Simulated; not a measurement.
# Simulated STM of Pt(111)-c(4x2)-K, hcp site

Wanted: filled- and empty-state images of Pt(111)-c(4x2)-K, hcp site.

Program: an electronic-structure code. Level of theory: plane-wave DFT, PBE, built-in PAW, in the first sound run; inputs show where later runs differ. Results are calculated unless marked as measured.

**1. The structure**

The cell holds 17 atoms: 16 Pt and 1 K. Cell: a = 5.544 Å, b = 4.801 Å, c = 26.854 Å, α = 90.0°, β = 90.0°, γ = 90.0°. Vacuum lies along c.

**2. Relaxing the slab**

The structure is relaxed first, because levels and dipoles at a surface follow the positions of the outer atoms.

The input, input.yaml:

```yaml
crystal:
  lattice:
    - [5.5437171645, 0.0, 0.0]
    - [0.0, 4.8009998959, 0.0]
    - [0.0, 0.0, 26.8540668991]
  atoms:
    - { symbol: Pt, position: [0.0, 0.0, 0.3165256135] }
    - { symbol: Pt, position: [0.25, 0.5, 0.3165256135] }
    - { symbol: Pt, position: [0.5, 0.0, 0.3165256135] }
    - { symbol: Pt, position: [0.75, 0.5, 0.3165256135] }
    - { symbol: Pt, position: [0.0, 0.66666667, 0.4008038371] }
    - { symbol: Pt, position: [0.25, 0.16666667, 0.4008038371] }
    - { symbol: Pt, position: [0.5, 0.66666667, 0.4008038371] }
    - { symbol: Pt, position: [0.75, 0.16666667, 0.4008038371] }
    - { symbol: Pt, position: [0.0, 0.33333333, 0.4850820607] }
    - { symbol: Pt, position: [0.25, 0.83333333, 0.4850820607] }
    - { symbol: Pt, position: [0.5, 0.33333333, 0.4850820607] }
    - { symbol: Pt, position: [0.75, 0.83333333, 0.4850820607] }
    - { symbol: Pt, position: [0.0, 0.0, 0.5693602844] }
    - { symbol: Pt, position: [0.25, 0.5, 0.5693602844] }
    - { symbol: Pt, position: [0.5, 0.0, 0.5693602844] }
    - { symbol: Pt, position: [0.75, 0.5, 0.5693602844] }
    - { symbol: K, position: [0.5, 0.3333333333, 0.6834743865] }
kpoints:
  mp_grid: { grid: [5, 6, 1] }
hamiltonian:
  xc: pbe
scf:
  occupations: { method: fermi_dirac, width: 0.1 }
  convergence: { dr2_threshold: 1.0e-08 }
efield:
  axis: 3
  dipole_correction: true
  ramp_position: 0.97
  ramp_width: 0.06
relax:
  f_tol: 0.015
  max_steps: 90
  constraints: [{ sites: [0, 1, 2, 3, 4, 5, 6, 7] }]
output:
  write_potential: true
  write_density: true
  volumetric_format: npy
```

On the command line:

```sh
dft run input.yaml --threads 4 --pin off --max-ram 12288MiB --backend cpu --events-out ev --progress --plain --runs-dir out
```

Numbers of over 12 decimals in the logs are rounded to 6 here.

Log:

```text
Engine: dft, aarch64-unknown-linux-gnu
Pseudopotentials: kind: paw
Pseudopotential: Pt, paw, valence charge 18, recommended cutoff 420 eV (normal), Pt.paw
Pseudopotential: K, paw, valence charge 9, recommended cutoff 420 eV (normal), K.paw
Functional definition: PBE
  parameter kappa = 0.804
  parameter beta = 0.066725
  exchange = pbe_x(kappa = kappa, mu = beta*pi^2/3)
  correlation = pbe_c(beta = beta)
Crystal: 17 atoms, lattice volume = 714.731 Å³
Basis set: ecut = 420 eV, 13943 PW (Γ), exchange–correlation on 80×72×360 points (8 copies of the dense FFT grid, shifted against one another)
Bands: 179, of which v1, the nominal top of the filled ones, is band 149 counted from 1 (148 counted from 0)
Symmetry: 2 space group operations
Space group: Pm (ITA 6), of the structure as read, at distance tolerance 8.9e-5 Å
k-points: 12 of 30 (time reversal used)
Non-local potential: Pt, projectors of the file, l = 0: 3, l = 1: 2, l = 2: 2, l = 3: 1
Non-local potential: K, projectors of the file, l = 0: 3, l = 1: 2, l = 2: 2
PAW form: soft (Blöchl's): semilocal exchange-correlation on the pseudo side does not see the compensation charge
PAW one-centre angular grid: Pt, 590 points (default); XC on 64 Gauss nodes
PAW one-centre angular grid: K, 110 points (default); XC on 64 Gauss nodes
Initial density: superposition of atomic densities (neutral atoms: chi_scale 0, normalization atom), corrected by the library's trained network
Initial wavefunctions: pseudopotential atomic-orbital guess
Functional: x = pbe(κ = 0.804, μ = 0.219515), c = pbe(β = 0.066725)
SCF iter   1: F=—  HF=-201903.066067 eV  |F-HF|=—  |Δ(HF+E_count)|=         —  Δρ=7.82e-3  dr2=5.83e0  ethr=1.77e-3  p=0.540 e·Å  D=1.37e-1 V/Å  ΔV_dip=-3.67 eV  dr2_dipole=1.96e-1  V_vac-E_F(+/−)=1.49/5.16 eV  ⟨swp⟩=7.2  Hψ=8939  notcnv=0  defer=88
efield: sawtooth ramp at fractional position 0.9700 (set: `efield.ramp_position`, or a place that a band, a saddle search or an elastic batch's reference lends), width 0.0600; the density the first Hamiltonian is built on has a dipole p = 0.540 e·Å; the dipole correction subtracts the counter field D = 1.37e-1 V/Å, which shifts the + side's vacuum level by -3.67 eV against the − side's; the planar-averaged density in the ramp window peaks in size at 1.1e-5 e/Å³
preconditioner: auto → LDOS  [metal: Δε(μ)=0.013 eV  Ē_g=6.782 eV  σ=0.100 eV  W_gap=0.03  n_scr=150 (ndim 8)  ℏωp=17.9 eV  f_vac=0.581  D(μ)=28.15/eV (n_scr^D=226)  β→1.0]
SCF iter   2: F=—  HF=-201902.982940 eV  |F-HF|=—  |Δ(HF+E_count)|=   8.31e-2  Δρ=3.03e-3  dr2=2.56e-1  ethr=1.77e-3  p=0.563 e·Å  D=1.43e-1 V/Å  ΔV_dip=-3.83 eV  dr2_dipole=9.18e-3  V_vac-E_F(+/−)=1.83/5.67 eV  ⟨swp⟩=2.0  Hψ=2620  notcnv=0  defer=120
SCF iter   3: F=—  HF=-201902.986120 eV  |F-HF|=—  |Δ(HF+E_count)|=   3.18e-3  Δρ=1.90e-3  dr2=1.13e-1  ethr=8.60e-5  p=0.541 e·Å  D=1.37e-1 V/Å  ΔV_dip=-3.68 eV  dr2_dipole=1.77e-4  V_vac-E_F(+/−)=1.88/5.56 eV  ⟨swp⟩=2.0  Hψ=3272  notcnv=0  defer=121
SCF iter   4: F=—  HF=-201902.973769 eV  |F-HF|=—  |Δ(HF+E_count)|=   1.24e-2  Δρ=6.36e-4  dr2=1.02e-2  ethr=3.81e-5  p=0.553 e·Å  D=1.40e-1 V/Å  ΔV_dip=-3.76 eV  dr2_dipole=1.83e-3  V_vac-E_F(+/−)=1.90/5.66 eV  ⟨swp⟩=2.0  Hψ=3264  notcnv=0  defer=121
SCF iter   5: F=—  HF=-201902.972874 eV  |F-HF|=—  |Δ(HF+E_count)|=   8.95e-4  Δρ=2.62e-4  dr2=3.60e-3  ethr=3.44e-6  p=0.548 e·Å  D=1.39e-1 V/Å  ΔV_dip=-3.73 eV  dr2_dipole=7.92e-4  V_vac-E_F(+/−)=1.92/5.65 eV  ⟨swp⟩=2.9  Hψ=3633  notcnv=0  defer=121
SCF iter   6: F=—  HF=-201902.972878 eV  |F-HF|=—  |Δ(HF+E_count)|=   4.08e-6  Δρ=9.65e-5  dr2=6.42e-4  ethr=1.21e-6  p=0.545 e·Å  D=1.38e-1 V/Å  ΔV_dip=-3.70 eV  dr2_dipole=9.51e-5  V_vac-E_F(+/−)=1.94/5.64 eV  ⟨swp⟩=1.5  Hψ=2046  notcnv=0  defer=121
SCF iter   7: F=—  HF=-201902.972894 eV  |F-HF|=—  |Δ(HF+E_count)|=   1.61e-5  Δρ=2.90e-5  dr2=1.85e-5  ethr=2.16e-7  p=0.543 e·Å  D=1.38e-1 V/Å  ΔV_dip=-3.69 eV  dr2_dipole=8.36e-6  V_vac-E_F(+/−)=1.95/5.65 eV  ⟨swp⟩=1.9  Hψ=2293  notcnv=0  defer=121
SCF iter   8: F=—  HF=-201902.972653 eV  |F-HF|=—  |Δ(HF+E_count)|=   2.41e-4  Δρ=1.91e-5  dr2=1.66e-5  ethr=6.22e-9  p=0.542 e·Å  D=1.37e-1 V/Å  ΔV_dip=-3.69 eV  dr2_dipole=3.21e-6  V_vac-E_F(+/−)=1.96/5.65 eV  ⟨swp⟩=2.8  Hψ=3623  notcnv=0  defer=121
SCF iter   9: F=—  HF=-201902.972655 eV  |F-HF|=—  |Δ(HF+E_count)|=   2.55e-6  Δρ=1.44e-5  dr2=5.52e-6  ethr=5.58e-9  p=0.542 e·Å  D=1.37e-1 V/Å  ΔV_dip=-3.68 eV  dr2_dipole=5.36e-8  V_vac-E_F(+/−)=1.96/5.65 eV  ⟨swp⟩=2.3  Hψ=3100  notcnv=0  defer=121
SCF iter  10: F=—  HF=-201902.972656 eV  |F-HF|=—  |Δ(HF+E_count)|=   7.85e-7  Δρ=1.01e-5  dr2=2.94e-6  ethr=1.86e-9  p=0.541 e·Å  D=1.37e-1 V/Å  ΔV_dip=-3.68 eV  dr2_dipole=2.29e-7  V_vac-E_F(+/−)=1.97/5.65 eV  ⟨swp⟩=2.8  Hψ=3669  notcnv=0  defer=121
SCF iter  11: F=—  HF=-201902.972656 eV  |F-HF|=—  |Δ(HF+E_count)|=   1.32e-7  Δρ=3.68e-6  dr2=2.39e-7  ethr=9.89e-10  p=0.541 e·Å  D=1.37e-1 V/Å  ΔV_dip=-3.68 eV  dr2_dipole=4.94e-9  V_vac-E_F(+/−)=1.97/5.65 eV  ⟨swp⟩=2.3  Hψ=3104  notcnv=0  defer=121
SCF iter  12: F=—  HF=-201902.972656 eV  |F-HF|=—  |Δ(HF+E_count)|=   1.08e-7  Δρ=1.11e-6  dr2=5.07e-8  ethr=8.05e-11  p=0.541 e·Å  D=1.37e-1 V/Å  ΔV_dip=-3.68 eV  dr2_dipole=7.85e-9  V_vac-E_F(+/−)=1.97/5.65 eV  ⟨swp⟩=2.9  Hψ=3420  notcnv=0  defer=121
SCF iter  13: F=—  HF=-201902.972656 eV  |F-HF|=—  |Δ(HF+E_count)|=   2.70e-8  Δρ=6.11e-7  dr2=1.17e-8  ethr=1.71e-11  p=0.541 e·Å  D=1.37e-1 V/Å  ΔV_dip=-3.68 eV  dr2_dipole=1.68e-9  V_vac-E_F(+/−)=1.97/5.65 eV  ⟨swp⟩=2.7  Hψ=3070  notcnv=0  defer=121
SCF iter  14: F=-201902.972656 eV  HF=-201902.972656 eV  |F-HF|=2.62e-10  |Δ(HF+E_count)|=   9.05e-9  Δρ=2.31e-7  dr2=1.94e-9  ethr=3.37e-12  p=0.541 e·Å  D=1.37e-1 V/Å  ΔV_dip=-3.68 eV  dr2_dipole=1.14e-10  V_vac-E_F(+/−)=1.97/5.65 eV  ⟨swp⟩=8.8  Hψ=12746  notcnv=0
WARN: efield: at this solve's end the planar-averaged density reaches 1.41e-5 e/Å³ inside the ramp window [0.9328, 0.0672] (bound 1e-5 e/Å³); the window's nearer edge stands 6.69 Å from this solve's nearest atom along the axis. Its work functions, free energy, forces, stress, dipole, levels and responses can be off, and this figure does not tell by how much. A short vacuum, a low `basis.ecutwfc` or `basis.ecutrho_ratio` and negative occupations (`scf.occupations.method`) can put density there. See the manual's quickstart, § The vacuum guard
SCF 1 converged in 14 iterations: F = -201902.972656 eV  dr2 = 1.94e-9
  greatest PAW one-centre occupation: 1.000 electrons in one spin orbital (limit 2), on the Pt atom at site 10 (counted from 0), in its partial waves of l = 0
[...]
SCF iter   1: F=—  HF=-201903.250087 eV  |F-HF|=—  |Δ(HF+E_count)|=         —  Δρ=1.60e-4  dr2=1.33e-4  ethr=6.75e-7  p=0.605 e·Å  D=1.53e-1 V/Å  ΔV_dip=-4.11 eV  dr2_dipole=4.49e-6  V_vac-E_F(+/−)=1.54/5.65 eV  ⟨swp⟩=4.2  Hψ=5160  notcnv=0  defer=127
efield: sawtooth ramp at fractional position 0.9700 (set: `efield.ramp_position`, or a place that a band, a saddle search or an elastic batch's reference lends), width 0.0600; the density the first Hamiltonian is built on has a dipole p = 0.605 e·Å; the dipole correction subtracts the counter field D = 1.53e-1 V/Å, which shifts the + side's vacuum level by -4.11 eV against the − side's; the planar-averaged density in the ramp window peaks in size at 9.7e-6 e/Å³
preconditioner: auto → LDOS  [metal: Δε(μ)=0.003 eV  Ē_g=6.845 eV  σ=0.100 eV  W_gap=0.01  n_scr=150 (ndim 8)  ℏωp=17.9 eV  f_vac=0.579  D(μ)=27.66/eV (n_scr^D=210)  β→1.0]
SCF iter   2: F=—  HF=-201903.250114 eV  |F-HF|=—  |Δ(HF+E_count)|=   2.68e-5  Δρ=8.37e-5  dr2=7.80e-5  ethr=4.48e-8  p=0.605 e·Å  D=1.53e-1 V/Å  ΔV_dip=-4.11 eV  dr2_dipole=3.84e-6  V_vac-E_F(+/−)=1.54/5.65 eV  ⟨swp⟩=2.9  Hψ=4235  notcnv=0  defer=127
SCF iter   3: F=—  HF=-201903.250088 eV  |F-HF|=—  |Δ(HF+E_count)|=   2.54e-5  Δρ=2.18e-5  dr2=7.39e-6  ethr=2.63e-8  p=0.605 e·Å  D=1.53e-1 V/Å  ΔV_dip=-4.11 eV  dr2_dipole=3.13e-7  V_vac-E_F(+/−)=1.54/5.65 eV  ⟨swp⟩=2.7  Hψ=3401  notcnv=0  defer=127
SCF iter   4: F=—  HF=-201903.249869 eV  |F-HF|=—  |Δ(HF+E_count)|=   2.19e-4  Δρ=8.79e-6  dr2=1.33e-6  ethr=2.49e-9  p=0.605 e·Å  D=1.53e-1 V/Å  ΔV_dip=-4.11 eV  dr2_dipole=1.76e-8  V_vac-E_F(+/−)=1.54/5.65 eV  ⟨swp⟩=3.0  Hψ=4253  notcnv=0  defer=127
SCF iter   5: F=—  HF=-201903.249869 eV  |F-HF|=—  |Δ(HF+E_count)|=   4.19e-8  Δρ=3.36e-6  dr2=1.84e-7  ethr=4.47e-10  p=0.605 e·Å  D=1.53e-1 V/Å  ΔV_dip=-4.11 eV  dr2_dipole=1.16e-10  V_vac-E_F(+/−)=1.54/5.65 eV  ⟨swp⟩=2.2  Hψ=3111  notcnv=0  defer=127
SCF iter   6: F=—  HF=-201903.249869 eV  |F-HF|=—  |Δ(HF+E_count)|=   6.66e-8  Δρ=1.58e-6  dr2=4.32e-8  ethr=6.19e-11  p=0.605 e·Å  D=1.53e-1 V/Å  ΔV_dip=-4.11 eV  dr2_dipole=3.84e-9  V_vac-E_F(+/−)=1.54/5.65 eV  ⟨swp⟩=2.6  Hψ=2899  notcnv=0  defer=127
SCF iter   7: F=—  HF=-201903.249869 eV  |F-HF|=—  |Δ(HF+E_count)|=   2.21e-8  Δρ=7.77e-7  dr2=1.44e-8  ethr=1.46e-11  p=0.605 e·Å  D=1.53e-1 V/Å  ΔV_dip=-4.11 eV  dr2_dipole=2.37e-9  V_vac-E_F(+/−)=1.54/5.65 eV  ⟨swp⟩=2.6  Hψ=3127  notcnv=0  defer=127
SCF iter   8: F=-201903.249869 eV  HF=-201903.249869 eV  |F-HF|=1.46e-9  |Δ(HF+E_count)|=   3.75e-9  Δρ=3.10e-7  dr2=1.96e-9  ethr=3.37e-12  p=0.605 e·Å  D=1.53e-1 V/Å  ΔV_dip=-4.11 eV  dr2_dipole=3.61e-10  V_vac-E_F(+/−)=1.54/5.65 eV  ⟨swp⟩=9.5  Hψ=13537  notcnv=0
SCF 8 converged in 8 iterations: F = -201903.249869 eV  dr2 = 1.96e-9
relax step   8: F+E_penalty+E_count = -201903.24986920 eV  Δ(F+E_penalty+E_count) = -4.453e-5 eV  max|allowed force component| = 4.310e-3 eV/Å  Δτ_max = 0.0227 Å  (8 SCF iters, accepted)
NSCF: frozen V_eff on 12 k-points
the band table was solved once a step of the walk had ended and its energy, with any forces and stress, was formed, with the checks that follow a solve (9371 applications of the Hamiltonian). They found nothing against the state; the energy, forces and stress were not computed again (output.eigenvalues in the input reference)
WARN: The output density's exchange-correlation potential varies sharply where the density is thin. Do not read a vacuum level from v_tot or v_xc, or from such a field of the output density. On a cell that repeats whose density bears no net charge and no dipole along the vacuum's axis use v_es (v_loc + v_h of the components); under efield.dipole_correction with no amplitude use v_es + v_field, which holds any externa [...]
SCF converged after 8 iterations
Free energy (F): -201903.249869 eV
Harris-Foulkes:  -201903.249869 eV  (|F-HF|=1.46e-9)
Internal energy: -201902.359489 eV  (E = F + TS)
E sigma→0 (E₀):  -201902.804679 eV
Entropy (-TS):   -0.890380 eV (-52.375 meV/atom)
Fermi energy:    5.927729 eV
Dipole field:    D = 0.153191 V/Å  (p = 0.605083 e·Å, saw-weighted, corrected)
Work function:   Φ+ = 1.5397 eV   Φ− = 5.6538 eV
Levels:          The Fermi level and band energies are counted from a zero that moves with the ramp; work functions are not
--- Per-component energies (eV) ---
  E_band       = -7082.685717
  E_kinetic    = 10442.743551
  E_local      = -580228.831328  (includes V_loc(G=0)·N_el)
  E_nonlocal   = 3213.080784
  E_hartree    = 284537.569330
  E_xc         = -4314.857613
  E_vxc        = -4997.958346  (∫ρ·V_xc dr)
  E_paw        = -152046.174586  (= ΣΔE_a)
  E_vpaw       = -4645.792213  (= ΣTr[D̂ρ^β])
  E_aug_tail   = 0.003236  (compensation charges beyond the density's cutoff)
  E_efield     = 0.046347  (sawtooth field / dipole correction)
  E_vefield    = 58.951981  (∫n·V_field dr)
  E_ewald      = 236494.060791
  E_smearing   = -0.890380  (= −TS)
  E_closure    = 0.000000  (closes the sum)
  Σ components = -201903.249869   (vs F -201903.249869, Δ=0.00e0)
--- Forces (eV/Å), atoms counted from 1 ---
  atom   1  Pt     0.00000000     0.00908197    -0.50335987
  atom   2  Pt    -0.00213621     0.00758411    -0.49208004
  atom   3  Pt     0.00000000     0.01683309    -0.49323060
  atom   4  Pt     0.00213621     0.00758411    -0.49208004
  atom   5  Pt     0.00000000    -0.00845803     0.48496690
  atom   6  Pt     0.01573620    -0.01351565     0.49226155
  atom   7  Pt     0.00000000    -0.00914537     0.51166076
  atom   8  Pt    -0.01573620    -0.01351565     0.49226155
  atom   9  Pt     0.00000000     0.00134535    -0.00012697
  atom  10  Pt     0.00032378     0.00127449     0.00103491
  atom  11  Pt     0.00000000    -0.00086853    -0.00220191
  atom  12  Pt    -0.00032378     0.00127449     0.00103491
  atom  13  Pt     0.00000000    -0.00106031     0.00346820
  atom  14  Pt     0.00203788    -0.00154386    -0.00261875
  atom  15  Pt     0.00000000     0.00430996     0.00246181
  atom  16  Pt    -0.00203788    -0.00154386    -0.00261875
  atom  17  K      0.00000000     0.00036440    -0.00092183
  max |Σ_I F_I| component: 8.82e-5 eV/Å
--- Band table (eV; the first three rows and the last of 12) ---
  k-point 0: bands = [... 145 lower, 5.9375, 5.9710, 6.1187, 6.2178, 6.2240, 6.2673, 6.4221, 6.4967, ... 26 higher]
  k-point 1: bands = [... 145 lower, 5.8980, 5.9071, 5.9541, 6.0362, 6.1894, 6.2131, 6.2171, 6.2572, ... 26 higher]
  k-point 2: bands = [... 145 lower, 5.7839, 5.7980, 5.9118, 5.9679, 6.0335, 6.0345, 6.2364, 6.2385, ... 26 higher]
  k-point 11: bands = [... 145 lower, 5.6652, 5.7103, 5.7206, 5.7359, 5.7755, 5.9392, 5.9467, 6.2310, ... 26 higher]
--- Relaxed structure (8 steps of the walk, 8 accepted, 0 SCFs on fresh bases) ---
  F+E_penalty+E_count = -201903.24986920 eV   max|allowed force component| = 4.310e-3 eV/Å
  atoms:
    - { symbol: Pt, position: [0.0, 0.0, 0.316526] }
    - { symbol: Pt, position: [0.25, 0.5, 0.316526] }
    - { symbol: Pt, position: [0.5, 0.0, 0.316526] }
    - { symbol: Pt, position: [0.750000, 0.5, 0.316526] }
    - { symbol: Pt, position: [0.0, 0.66666667, 0.4008038371] }
    - { symbol: Pt, position: [0.25, 0.16666667, 0.4008038371] }
    - { symbol: Pt, position: [0.5, 0.66666667, 0.4008038371] }
    - { symbol: Pt, position: [0.750000, 0.16666667, 0.4008038371] }
    - { symbol: Pt, position: [0.0, 0.329864, 0.486890] }
    - { symbol: Pt, position: [0.249452, 0.832342, 0.487152] }
    - { symbol: Pt, position: [0.5, 0.331606, 0.487239] }
    - { symbol: Pt, position: [0.750548, 0.832342, 0.487152] }
    - { symbol: Pt, position: [0.0, -0.00246436, 0.576474] }
    - { symbol: Pt, position: [0.247048, 0.497387, 0.574082] }
    - { symbol: Pt, position: [0.5, -0.00855745, 0.575194] }
    - { symbol: Pt, position: [0.752952, 0.497387, 0.574082] }
    - { symbol: K, position: [0.5, 0.349485, 0.675084] }
```

It took 8.8 min on 4 threads of Arm Neoverse V1, shared host; peak memory 2.9 GiB; 33 min of CPU time.

Relaxation path:

```csv
step,energy less that of the first step (eV),largest force component (eV/Å)
1,0.0000,0.7617
2,-0.1915,0.5397
3,-0.2706,0.1288
4,-0.2761,0.0571
5,-0.2770,0.0101
6,-0.2771,0.0042
7,-0.2772,0.0053
8,-0.2772,0.0043
```

Forces are held to the 2 operations that the run works with; a distortion that breaks them can't arise in this run.

The atoms that moved most (Å):

```csv
atom,dx,dy,dz,length
K17,0.000,0.078,-0.225,0.238
Pt13,0.000,-0.012,0.191,0.191
Pt15,0.000,-0.041,0.157,0.162
Pt14,-0.016,-0.013,0.127,0.128
Pt16,0.016,-0.013,0.127,0.128
Pt11,0.000,-0.008,0.058,0.059
Pt10,-0.003,-0.005,0.056,0.056
Pt12,0.003,-0.005,0.056,0.056
```

The relaxed structure:

```cif
data_structure
_symmetry_space_group_name_H-M 'P 1'
_symmetry_Int_Tables_number 1
_cell_length_a 5.5437
_cell_length_b 4.8010
_cell_length_c 26.8541
_cell_angle_alpha 90.000
_cell_angle_beta 90.000
_cell_angle_gamma 90.000
_cell_volume 714.73
loop_
_atom_site_label
_atom_site_type_symbol
_atom_site_fract_x
_atom_site_fract_y
_atom_site_fract_z
_atom_site_occupancy
Pt1 Pt 0.00000 0.00000 0.31653 1
Pt2 Pt 0.25000 0.50000 0.31653 1
Pt3 Pt 0.50000 0.00000 0.31653 1
Pt4 Pt 0.75000 0.50000 0.31653 1
Pt5 Pt 0.00000 0.66667 0.40080 1
Pt6 Pt 0.25000 0.16667 0.40080 1
Pt7 Pt 0.50000 0.66667 0.40080 1
Pt8 Pt 0.75000 0.16667 0.40080 1
Pt9 Pt 0.00000 0.32986 0.48689 1
Pt10 Pt 0.24945 0.83234 0.48715 1
Pt11 Pt 0.50000 0.33161 0.48724 1
Pt12 Pt 0.75055 0.83234 0.48715 1
Pt13 Pt 0.00000 0.99754 0.57647 1
Pt14 Pt 0.24705 0.49739 0.57408 1
Pt15 Pt 0.50000 0.99144 0.57519 1
Pt16 Pt 0.75295 0.49739 0.57408 1
K17 K 0.50000 0.34949 0.67508 1
```

This step gave:

* energy at zero smearing: -201902.8047 eV
* work function, upper face: 1.540 eV
* work function, lower face: 5.654 eV
* dipole along the normal: 0.6051 e·Å
* step between the vacuum levels: -4.114 eV

The relaxation took 8 steps and lowered the energy by 0.28 eV; the largest force on the free atoms ends at 0.0043 eV/Å.

The work function of the upper face is 1.54 eV.

(Continued in part 2 of 3.)

[Logs are printed without paths, hosts, clocks, repeated set-up lines and the standing remarks that a program may print on its own settings, such as how far it seeks lower states.]

[Hosts, paths, dates, database ids (printed as entryN), source tags and the programs' standing remarks are cut or masked in the printed files.]
